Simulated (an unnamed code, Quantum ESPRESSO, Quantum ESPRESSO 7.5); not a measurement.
## 1T-IrO2, 1 layer in an electric field

How does 1T-IrO2, 1 layer respond to a gate-like field without added charge?

Method: plane-wave DFT, PBE, GBRV ultrasoft pseudopotentials (geometry and cross-check by the unnamed code with PAW datasets; geometry under PBE), in Quantum ESPRESSO 7.5.

## Step 1: Starting point

The cell holds 3 atoms: 2 O and 1 Ir. Cell: a = 2.810 Å, b = 2.810 Å, c = 19.161 Å, α = 90.0°, β = 90.0°, γ = 120.0°. It derives from IrO2. Vacuum lies along c.

This sheet is a model structure: its symmetry is held, and its stability is not tested here.

This run has no spin polarisation although its electron count is odd. A spin-polarised state was not tried and may lie lower.

## Step 2: Geometry from the unnamed code

A relaxation in the unnamed code fixes the structure of this slab for the runs on it.

Contents of input.yaml:

```yaml
crystal:
  lattice:
    - [2.809607, 0.0, 0.0]
    - [-1.4048035, 2.4331910367, 0.0]
    - [0.0, 0.0, 19.1608367224]
  atoms:
    - { symbol: O, position: [0.6666666667, 0.3333333333, 0.4436131951] }
    - { symbol: Ir, position: [0.0, 0.0, 0.5] }
    - { symbol: O, position: [0.3333333333, 0.6666666667, 0.5563868049] }
kpoints:
  mp_grid: { grid: [12, 12, 1] }
hamiltonian:
  xc: pbe
scf:
  occupations: { method: fermi_dirac, width: 0.05 }
  convergence: { dr2_threshold: 1.0e-08 }
efield:
  axis: 3
  dipole_correction: true
  ramp_position: 0.97
  ramp_width: 0.04
relax:
  f_tol: 0.01
  cell: { fix: [c, alpha, beta] }
output:
  write_potential: true
  write_density: true
  volumetric_format: npy
```

Run with:

```
> dft run input.yaml --threads 4 --pin off --max-ram 8192MiB --backend cpu --events-out ev --progress --plain --runs-dir out
```

Numbers of over 12 decimals in the logs are rounded to 6 here.

What it wrote:

```text
Warning: relax.cell: scf.convergence.dr2_threshold = 1e-8 eV is looser than the 3e-10 eV advised for a relaxation that steers and ends on the stress (1e-10 eV for each atom of the cell: 3). What an SCF threshold leaves in a stress goes as its square root, and in the free energy as the threshold itself, and one threshold admits the most on a small cell: [figures from the program's tests cut] Set scf.convergence.dr2_threshold to 3e-10 eV or tighter. The threshold is an SCF's pass mark: one that does not reach it within its budget of iterations ends unconverged, or closes short of it on a stop that the run arms, and scf.convergence.dr2_threshold's page says what that costs each kind of run
Engine: dft, aarch64-unknown-linux-gnu
Pseudopotentials: kind: paw
Pseudopotential: O, paw, valence charge 6, recommended cutoff 420 eV (normal), O.paw
Pseudopotential: Ir, paw, valence charge 17, recommended cutoff 420 eV (normal), Ir.paw
Functional definition: PBE
  parameter kappa = 0.804
  parameter beta = 0.066725
  exchange = pbe_x(kappa = kappa, mu = beta*pi^2/3)
  correlation = pbe_c(beta = beta)
Crystal: 3 atoms, lattice volume = 130.989 Å³
Basis set: ecut = 420 eV, 2573 PW (Γ), exchange–correlation on 40×40×270 points (8 copies of the dense FFT grid, shifted against one another)
Bands: 19, of which v1, the nominal top of the filled ones, is band 15 counted from 1 (14 counted from 0)
Symmetry: 6 space group operations
k-points: 19 of 144 (time reversal used)
Non-local potential: O, projectors of the file, l = 0: 2, l = 1: 2, l = 2: 1
Non-local potential: Ir, projectors of the file, l = 0: 3, l = 1: 2, l = 2: 2, l = 3: 1
PAW form: soft (Blöchl's): semilocal exchange-correlation on the pseudo side does not see the compensation charge
PAW one-centre angular grid: O, 110 points (default); XC on 64 Gauss nodes
PAW one-centre angular grid: Ir, 590 points (default); XC on 64 Gauss nodes
Initial density: superposition of atomic densities (neutral atoms: chi_scale 0, normalization atom), corrected by the library's trained network
Initial wavefunctions: pseudopotential atomic-orbital guess
Functional: x = pbe(κ = 0.804, μ = 0.219515), c = pbe(β = 0.066725)
SCF iter   1: F=—  HF=-13065.661109 eV  |F-HF|=—  |Δ(HF+E_count)|=         —  Δρ=1.13e-2  dr2=5.43e-2  ethr=1.77e-3  p=-0.000 e·Å  D=-6.10e-5 V/Å  ΔV_dip=0.00 eV  dr2_dipole=5.05e-8  V_vac-E_F(+/−)=6.29/6.29 eV  ⟨swp⟩=8.3  Hψ=2235  notcnv=0
efield: sawtooth ramp at fractional position 0.9700 (set: `efield.ramp_position`, or a place that a band, a saddle search or an elastic batch's reference lends), width 0.0400; the density the first Hamiltonian is built on has a dipole p = -0.000 e·Å; the dipole correction subtracts the counter field D = -6.10e-5 V/Å, which shifts the + side's vacuum level by +0.00 eV against the − side's; the planar-averaged density in the ramp window peaks in size at 1.5e-5 e/Å³
preconditioner: auto → LDOS  [metal: Δε(μ)=0.023 eV  Ē_g=13.314 eV  σ=0.050 eV  W_gap=0.11  n_scr=12 (ndim 8)  ℏωp=14.9 eV  f_vac=0.746  D(μ)=4.77/eV (n_scr^D=14)  β→1.0]
SCF iter   2: F=—  HF=-13065.654508 eV  |F-HF|=—  |Δ(HF+E_count)|=   6.60e-3  Δρ=7.33e-3  dr2=5.68e-2  ethr=1.87e-4  p=-0.000 e·Å  D=-3.12e-5 V/Å  ΔV_dip=0.00 eV  dr2_dipole=2.21e-8  V_vac-E_F(+/−)=6.24/6.24 eV  ⟨swp⟩=3.2  Hψ=937  notcnv=0
SCF iter   3: F=—  HF=-13065.642020 eV  |F-HF|=—  |Δ(HF+E_count)|=   1.25e-2  Δρ=1.72e-3  dr2=3.43e-3  ethr=1.87e-4  p=-0.000 e·Å  D=-8.10e-5 V/Å  ΔV_dip=0.00 eV  dr2_dipole=2.50e-8  V_vac-E_F(+/−)=6.29/6.29 eV  ⟨swp⟩=3.2  Hψ=676  notcnv=0
SCF iter   4: F=—  HF=-13065.641615 eV  |F-HF|=—  |Δ(HF+E_count)|=   4.05e-4  Δρ=1.15e-3  dr2=2.42e-3  ethr=1.18e-5  p=-0.000 e·Å  D=-6.44e-5 V/Å  ΔV_dip=0.00 eV  dr2_dipole=1.60e-8  V_vac-E_F(+/−)=6.28/6.28 eV  ⟨swp⟩=2.1  Hψ=579  notcnv=0
SCF iter   5: F=—  HF=-13065.641333 eV  |F-HF|=—  |Δ(HF+E_count)|=   2.82e-4  Δρ=4.36e-4  dr2=3.45e-4  ethr=8.34e-6  p=-0.000 e·Å  D=-2.94e-5 V/Å  ΔV_dip=0.00 eV  dr2_dipole=2.44e-9  V_vac-E_F(+/−)=6.30/6.30 eV  ⟨swp⟩=1.9  Hψ=399  notcnv=0
SCF iter   6: F=—  HF=-13065.641397 eV  |F-HF|=—  |Δ(HF+E_count)|=   6.43e-5  Δρ=1.34e-4  dr2=1.99e-5  ethr=1.19e-6  p=-0.000 e·Å  D=-3.32e-6 V/Å  ΔV_dip=0.00 eV  dr2_dipole=1.09e-10  V_vac-E_F(+/−)=6.31/6.31 eV  ⟨swp⟩=2.1  Hψ=604  notcnv=0
SCF iter   7: F=—  HF=-13065.641350 eV  |F-HF|=—  |Δ(HF+E_count)|=   4.78e-5  Δρ=2.43e-5  dr2=7.03e-7  ethr=6.86e-8  p=-0.000 e·Å  D=-4.59e-6 V/Å  ΔV_dip=0.00 eV  dr2_dipole=1.46e-12  V_vac-E_F(+/−)=6.31/6.31 eV  ⟨swp⟩=2.4  Hψ=669  notcnv=0
SCF iter   8: F=—  HF=-13065.641359 eV  |F-HF|=—  |Δ(HF+E_count)|=   9.71e-6  Δρ=9.34e-6  dr2=1.88e-7  ethr=2.42e-9  p=-0.000 e·Å  D=-4.70e-6 V/Å  ΔV_dip=0.00 eV  dr2_dipole=2.61e-12  V_vac-E_F(+/−)=6.31/6.31 eV  ⟨swp⟩=2.5  Hψ=617  notcnv=0
SCF iter   9: F=—  HF=-13065.641359 eV  |F-HF|=—  |Δ(HF+E_count)|=   3.57e-8  Δρ=2.92e-6  dr2=1.33e-8  ethr=6.48e-10  p=-0.000 e·Å  D=-4.91e-6 V/Å  ΔV_dip=0.00 eV  dr2_dipole=7.04e-13  V_vac-E_F(+/−)=6.31/6.31 eV  ⟨swp⟩=2.5  Hψ=497  notcnv=0
SCF iter  10: F=-13065.641359 eV  HF=-13065.641359 eV  |F-HF|=1.29e-10  |Δ(HF+E_count)|=   1.12e-8  Δρ=1.78e-7  dr2=3.09e-11  ethr=3.45e-11  p=-0.000 e·Å  D=-4.91e-6 V/Å  ΔV_dip=0.00 eV  dr2_dipole=9.40e-13  V_vac-E_F(+/−)=6.31/6.31 eV  ⟨swp⟩=10.1  Hψ=2601  notcnv=0
SCF 1 converged in 10 iterations: F = -13065.641359 eV  dr2 = 3.09e-11
  greatest PAW one-centre occupation: 1.000 electrons in one spin orbital (limit 2), on the Ir atom at site 1 (counted from 0), in its partial waves of l = 0
relax step   1: F+E_penalty+E_count = -13065.64135936 eV  Δ(F+E_penalty+E_count) = +0.000e0 eV  max|allowed force component| = 2.335e0 eV/Å  Δτ_max = 0.0000 Å  P = +12.043 GPa  Ω = 130.989 Å³  fix = [c, alpha, beta]  reactions: c +6.158 GPa  (10 SCF iters, accepted)
Crystal: 3 atoms, lattice volume = 144.209 Å³
Basis set: ecut = 420 eV, 2801 PW (Γ), exchange–correlation on 40×40×270 points (8 copies of the dense FFT grid, shifted against one another)
Initial density: handed on by an earlier stage of this run
Initial wavefunctions: those handed on with the density
iter 1 solved again at ethr=1.13e-3 eV; its pass at ethr=3.10e-3 eV (dr2=3.27e-1 eV) is discarded
SCF iter   1: F=—  HF=-13066.478288 eV  |F-HF|=—  |Δ(HF+E_count)|=         —  Δρ=1.53e-2  dr2=3.26e-1  ethr=1.13e-3  p=-0.000 e·Å  D=-4.59e-6 V/Å  ΔV_dip=0.00 eV  dr2_dipole=1.09e-13  V_vac-E_F(+/−)=6.43/6.43 eV  ⟨swp⟩=1.0  Hψ=2348  notcnv=0
[...]
relax step   5: F+E_penalty+E_count = -13066.77147895 eV  Δ(F+E_penalty+E_count) = -6.706e-3 eV  max|allowed force component| = 1.800e-2 eV/Å  Δτ_max = 0.0066 Å  P = -0.228 GPa  Ω = 160.398 Å³  energy of the carried Pulay correction = -3.142e-2 eV  fix = [c, alpha, beta]  reactions: c -0.520 GPa  (7 SCF iters, accepted)
[...]
relax step   6: F+E_penalty+E_count = -13066.77165477 eV  Δ(F+E_penalty+E_count) = -1.758e-4 eV  max|allowed force component| = 3.755e-3 eV/Å  Δτ_max = 0.0005 Å  P = -0.143 GPa  Ω = 160.251 Å³  energy of the carried Pulay correction = -3.127e-2 eV  fix = [c, alpha, beta]  reactions: c -0.476 GPa  (6 SCF iters, accepted)
[...]
relax step   7: F+E_penalty+E_count = -13066.89378307 eV  Δ(F+E_penalty+E_count) = -1.221e-1 eV  max|allowed force component| = 1.227e-2 eV/Å  Δτ_max = 0.0000 Å  P = +0.900 GPa  Ω = 160.251 Å³  fix = [c, alpha, beta]  reactions: c +0.021 GPa  stress off target by 1.34e0 GPa on what of the cell is left free  SCF on the basis re-selected at this cell (its energy is not comparable with the rows above)  (6 SCF iters)
[...]
relax step   8: F+E_penalty+E_count = -13066.90612207 eV  Δ(F+E_penalty+E_count) = -1.234e-2 eV  max|allowed force component| = 3.138e-3 eV/Å  Δτ_max = 0.0198 Å  P = +0.192 GPa  Ω = 163.445 Å³  energy of the carried Pulay correction = -3.415e-3 eV  fix = [c, alpha, beta]  reactions: c +0.015 GPa  (7 SCF iters, accepted)
[...]
relax step   9: F+E_penalty+E_count = -13066.90577867 eV  Δ(F+E_penalty+E_count) = +3.434e-4 eV  max|allowed force component| = 1.869e-3 eV/Å  Δτ_max = 0.0056 Å  P = -0.001 GPa  Ω = 164.357 Å³  energy of the carried Pulay correction = -4.499e-3 eV  fix = [c, alpha, beta]  reactions: c +0.017 GPa  (6 SCF iters, accepted)
iter 1 solved again at ethr=9.23e-8 eV; its pass at ethr=3.10e-3 eV (dr2=2.68e-5 eV) is discarded
SCF iter   1: F=—  HF=-13066.909471 eV  |F-HF|=—  |Δ(HF+E_count)|=         —  Δρ=1.50e-4  dr2=4.16e-6  ethr=9.23e-8  p=0.000 e·Å  D=4.92e-6 V/Å  ΔV_dip=-0.00 eV  dr2_dipole=4.57e-13  V_vac-E_F(+/−)=6.33/6.33 eV  ⟨swp⟩=4.3  Hψ=3367  notcnv=0
efield: sawtooth ramp at fractional position 0.9700 (set: `efield.ramp_position`, or a place that a band, a saddle search or an elastic batch's reference lends), width 0.0400; the density the first Hamiltonian is built on has a dipole p = 0.000 e·Å; the dipole correction subtracts the counter field D = 4.92e-6 V/Å, which shifts the + side's vacuum level by -0.00 eV against the − side's; the planar-averaged density in the ramp window peaks in size at 3.2e-6 e/Å³
preconditioner: auto → LDOS  [metal: Δε(μ)=0.012 eV  Ē_g=11.900 eV  σ=0.050 eV  W_gap=0.06  n_scr=12 (ndim 8)  ℏωp=13.3 eV  f_vac=0.763  D(μ)=3.32/eV (n_scr^D=10)  β→1.0]
SCF iter   2: F=—  HF=-13066.910410 eV  |F-HF|=—  |Δ(HF+E_count)|=   9.39e-4  Δρ=3.21e-5  dr2=8.12e-7  ethr=1.43e-8  p=0.000 e·Å  D=4.64e-6 V/Å  ΔV_dip=-0.00 eV  dr2_dipole=8.30e-13  V_vac-E_F(+/−)=6.33/6.33 eV  ⟨swp⟩=2.5  Hψ=666  notcnv=0
SCF iter   3: F=—  HF=-13066.910408 eV  |F-HF|=—  |Δ(HF+E_count)|=   1.72e-6  Δρ=5.56e-6  dr2=2.88e-8  ethr=2.80e-9  p=0.000 e·Å  D=4.34e-6 V/Å  ΔV_dip=-0.00 eV  dr2_dipole=6.87e-13  V_vac-E_F(+/−)=6.33/6.33 eV  ⟨swp⟩=2.0  Hψ=558  notcnv=0
SCF iter   4: F=—  HF=-13066.910410 eV  |F-HF|=—  |Δ(HF+E_count)|=   2.01e-6  Δρ=2.88e-6  dr2=1.24e-8  ethr=3.45e-11  p=0.000 e·Å  D=4.43e-6 V/Å  ΔV_dip=-0.00 eV  dr2_dipole=1.79e-13  V_vac-E_F(+/−)=6.33/6.33 eV  ⟨swp⟩=14.0  Hψ=2896  notcnv=0
SCF iter   5: F=-13066.910410 eV  HF=-13066.910410 eV  |F-HF|=2.55e-8  |Δ(HF+E_count)|=   1.36e-7  Δρ=1.76e-6  dr2=4.71e-9  ethr=3.45e-11  p=0.000 e·Å  D=4.49e-6 V/Å  ΔV_dip=-0.00 eV  dr2_dipole=4.98e-14  V_vac-E_F(+/−)=6.33/6.33 eV  ⟨swp⟩=11.4  Hψ=2550  notcnv=0
SCF 10 converged in 5 iterations: F = -13066.910410 eV  dr2 = 4.71e-9
relax step  10: F+E_penalty+E_count = -13066.91041032 eV  Δ(F+E_penalty+E_count) = -4.632e-3 eV  max|allowed force component| = 2.468e-3 eV/Å  Δτ_max = 0.0000 Å  P = +0.003 GPa  Ω = 164.357 Å³  fix = [c, alpha, beta]  reactions: c +0.003 GPa  stress off target by 3.24e-3 GPa on what of the cell is left free  SCF on the basis re-selected at this cell (its energy is not comparable with the rows above)  (5 SCF iters)
basis re-selected at this cell: Δ(F+E_penalty+E_count) = -4.632e-3 eV, ΔP = +0.004 GPa vs the last step (what re-selecting the basis moved, of the pressure what is left beyond the Pulay correction that the steps carried, after the strain that the cell walked since its last selection, with what the two solves' SCF thresholds leave and, on support functions, any second-order correction that the steps lacked; it is no m [...]
WARN: The input density's exchange-correlation potential varies sharply where the density is thin. Do not read a vacuum level from v_tot or v_xc, or from such a field of the output density. On a cell that repeats whose density bears no net charge and no dipole along the vacuum's axis use v_es (v_loc + v_h of the components); under efield.dipole_correction with no amplitude use v_es + v_field, which holds any external [...]
SCF converged after 5 iterations
Free energy (F): -13066.910410 eV
Harris-Foulkes:  -13066.910410 eV  (|F-HF|=2.55e-8)
Internal energy: -13066.884880 eV  (E = F + TS)
E sigma→0 (E₀):  -13066.897645 eV
Entropy (-TS):   -0.025530 eV (-8.510 meV/atom)
Fermi energy:    -2.393932 eV
Dipole field:    D = 0.000005 V/Å  (p = 0.000004 e·Å, saw-weighted, corrected)
Work function:   Φ+ = 6.3307 eV   Φ− = 6.3308 eV
Levels:          The Fermi level and band energies are counted from a zero that moves with the ramp; work functions are not
--- Per-component energies (eV) ---
  E_band       = -695.984313
  E_kinetic    = 968.442540
  E_local      = -23333.759694  (includes V_loc(G=0)·N_el)
  E_nonlocal   = 169.646157
  E_hartree    = 11142.722883
  E_xc         = -412.102610
  E_vxc        = -483.781019  (∫ρ·V_xc dr)
  E_paw        = -9538.640294  (= ΣΔE_a)
  E_vpaw       = -301.980941  (= ΣTr[D̂ρ^β])
  E_aug_tail   = 0.004940  (compensation charges beyond the density's cutoff)
  E_efield     = 0.000000  (sawtooth field / dipole correction)
  E_vefield    = -0.000027  (∫n·V_field dr)
  E_ewald      = 7936.801197
  E_smearing   = -0.025530  (= −TS)
  E_closure    = 0.000000  (closes the sum)
  Σ components = -13066.910410   (vs F -13066.910410, Δ=0.00e0)
--- Forces (eV/Å), atoms counted from 1 ---
  atom   1  O      0.00000000    -0.00000000    -0.00245930
  atom   2  Ir     0.00000000    -0.00000000    -0.00000882
  atom   3  O      0.00000000     0.00000000     0.00246832
  max |Σ_I F_I| component: 1.88e-7 eV/Å
--- Stress (GPa, compression-positive) ---
        0.003242      -0.000000      -0.000000
       -0.000000       0.003242      -0.000000
       -0.000000      -0.000000       0.003073
  P = ⅓ Tr σ = 0.0032 GPa (0.032 kbar)
--- Band table (eV; the first three rows and the last of 19) ---
  k-point 0: bands = [... 11 lower, -5.3144, -4.3189, -4.3189, -1.9081, 1.9952, 1.9952, 2.2666, 3.4214]
  k-point 1: bands = [... 11 lower, -5.3189, -3.9703, -3.9602, -1.8728, 1.6575, 1.9093, 2.4916, 3.6090]
  k-point 2: bands = [... 11 lower, -5.1850, -3.5315, -3.4581, -1.9025, 0.9821, 1.7063, 3.1275, 4.0413]
  k-point 18: bands = [... 11 lower, -5.9478, -4.1174, -2.4390, -2.4390, 0.5227, 0.5227, 8.0014, 8.1103]
--- Relaxed structure (8 steps of the walk, 8 accepted, 2 SCFs on fresh bases) ---
  F+E_penalty+E_count = -13066.91041032 eV   max|allowed force component| = 2.468e-3 eV/Å   (the final SCF, on the basis selected at the relaxed cell)
  cell:  # Å, volume = 164.3572 Å³
    - [3.147182, 0.0, 0]
    - [-1.573591, 2.725539, 0]
    - [0, 0, 19.1608367224]
  atoms:
    - { symbol: O, position: [0.666667, 0.333333, 0.453417] }
    - { symbol: Ir, position: [0, 0, 0.500000] }
    - { symbol: O, position: [0.333333, 0.666667, 0.546583] }
```

The job ended after 12 s (4 threads of Arm Neoverse V2, shared host; peak memory 0.44 GiB).

The steps of the relaxation:

```tsv
step	energy less that of the first step (eV)	largest force component (eV/Å)	pressure (GPa)	volume (Å³)
1	0.0000	2.3349	12.04	130.99
2	-0.7796	0.5094	2.79	144.21
3	-1.1018	0.5799	-0.62	157.74
4	-1.1234	0.2254	-0.97	161.58
5	-1.1301	0.0180	-0.23	160.40
6	-1.1303	0.0038	-0.14	160.25
7*	-1.2524	0.0123	0.90	160.25
8	-1.2648	0.0031	0.19	163.45
9	-1.2644	0.0019	0.00	164.36
10*	-1.2691	0.0025	0.00	164.36
```

Relaxation steps marked * repeat the geometry before them on a plane-wave basis chosen anew for their cell, so energy and pressure can jump there.

Forces are held to the 6 operations that the run works with; a distortion that breaks them can't arise in this run.

```tsv
cell as run	before	after	change
a (Å)	2.810	3.147	+12.0 %
b (Å)	2.810	3.147	+12.0 %
```

The atoms that moved most (Å, along periodic axes as changes of fractional coordinates times the final cell, across vacuum about the mean position):

```tsv
atom	dx	dy	dz	length
O3	0.000	0.000	-0.188	0.188
O1	0.000	0.000	0.188	0.188
```

The relaxed structure:

```xyz
3
Lattice="3.1472 0.0000 0.0000 -1.5736 2.7255 0.0000 0.0000 0.0000 19.1608" Properties=species:S:1:pos:R:3
O     1.5736    0.9085    8.6879
Ir    0.0000    0.0000    9.5804
O     0.0000    1.8170   10.4730
```

This step gave:

| Quantity | Value |
| --- | --- |
| free energy | -13066.9104 eV |
| energy at zero smearing | -13066.8976 eV |
| smearing term TS | 0.02553 eV |
| Fermi energy | -2.394 eV |
| symmetry operations | 6 |
| work function of the upper face | 6.331 eV |
| work function of the lower face | 6.331 eV |
| dipole along the normal | 4.38e-6 e·Å |

(Part 1 of 5 ends here.)

[Logs are printed without paths, hosts, clocks, repeated set-up lines and the standing remarks that a program may print on its own settings, such as how far it seeks lower states.]

[Hosts, paths, dates, database ids (printed as entryN), source tags and the programs' standing remarks are cut or masked in the printed files.]

[Maps of the electrostatic potential energy from the unnamed code leave out the sawtooth potential of an applied field or a dipole correction, so their vacuum need not be flat; planar profiles and work functions include it.]
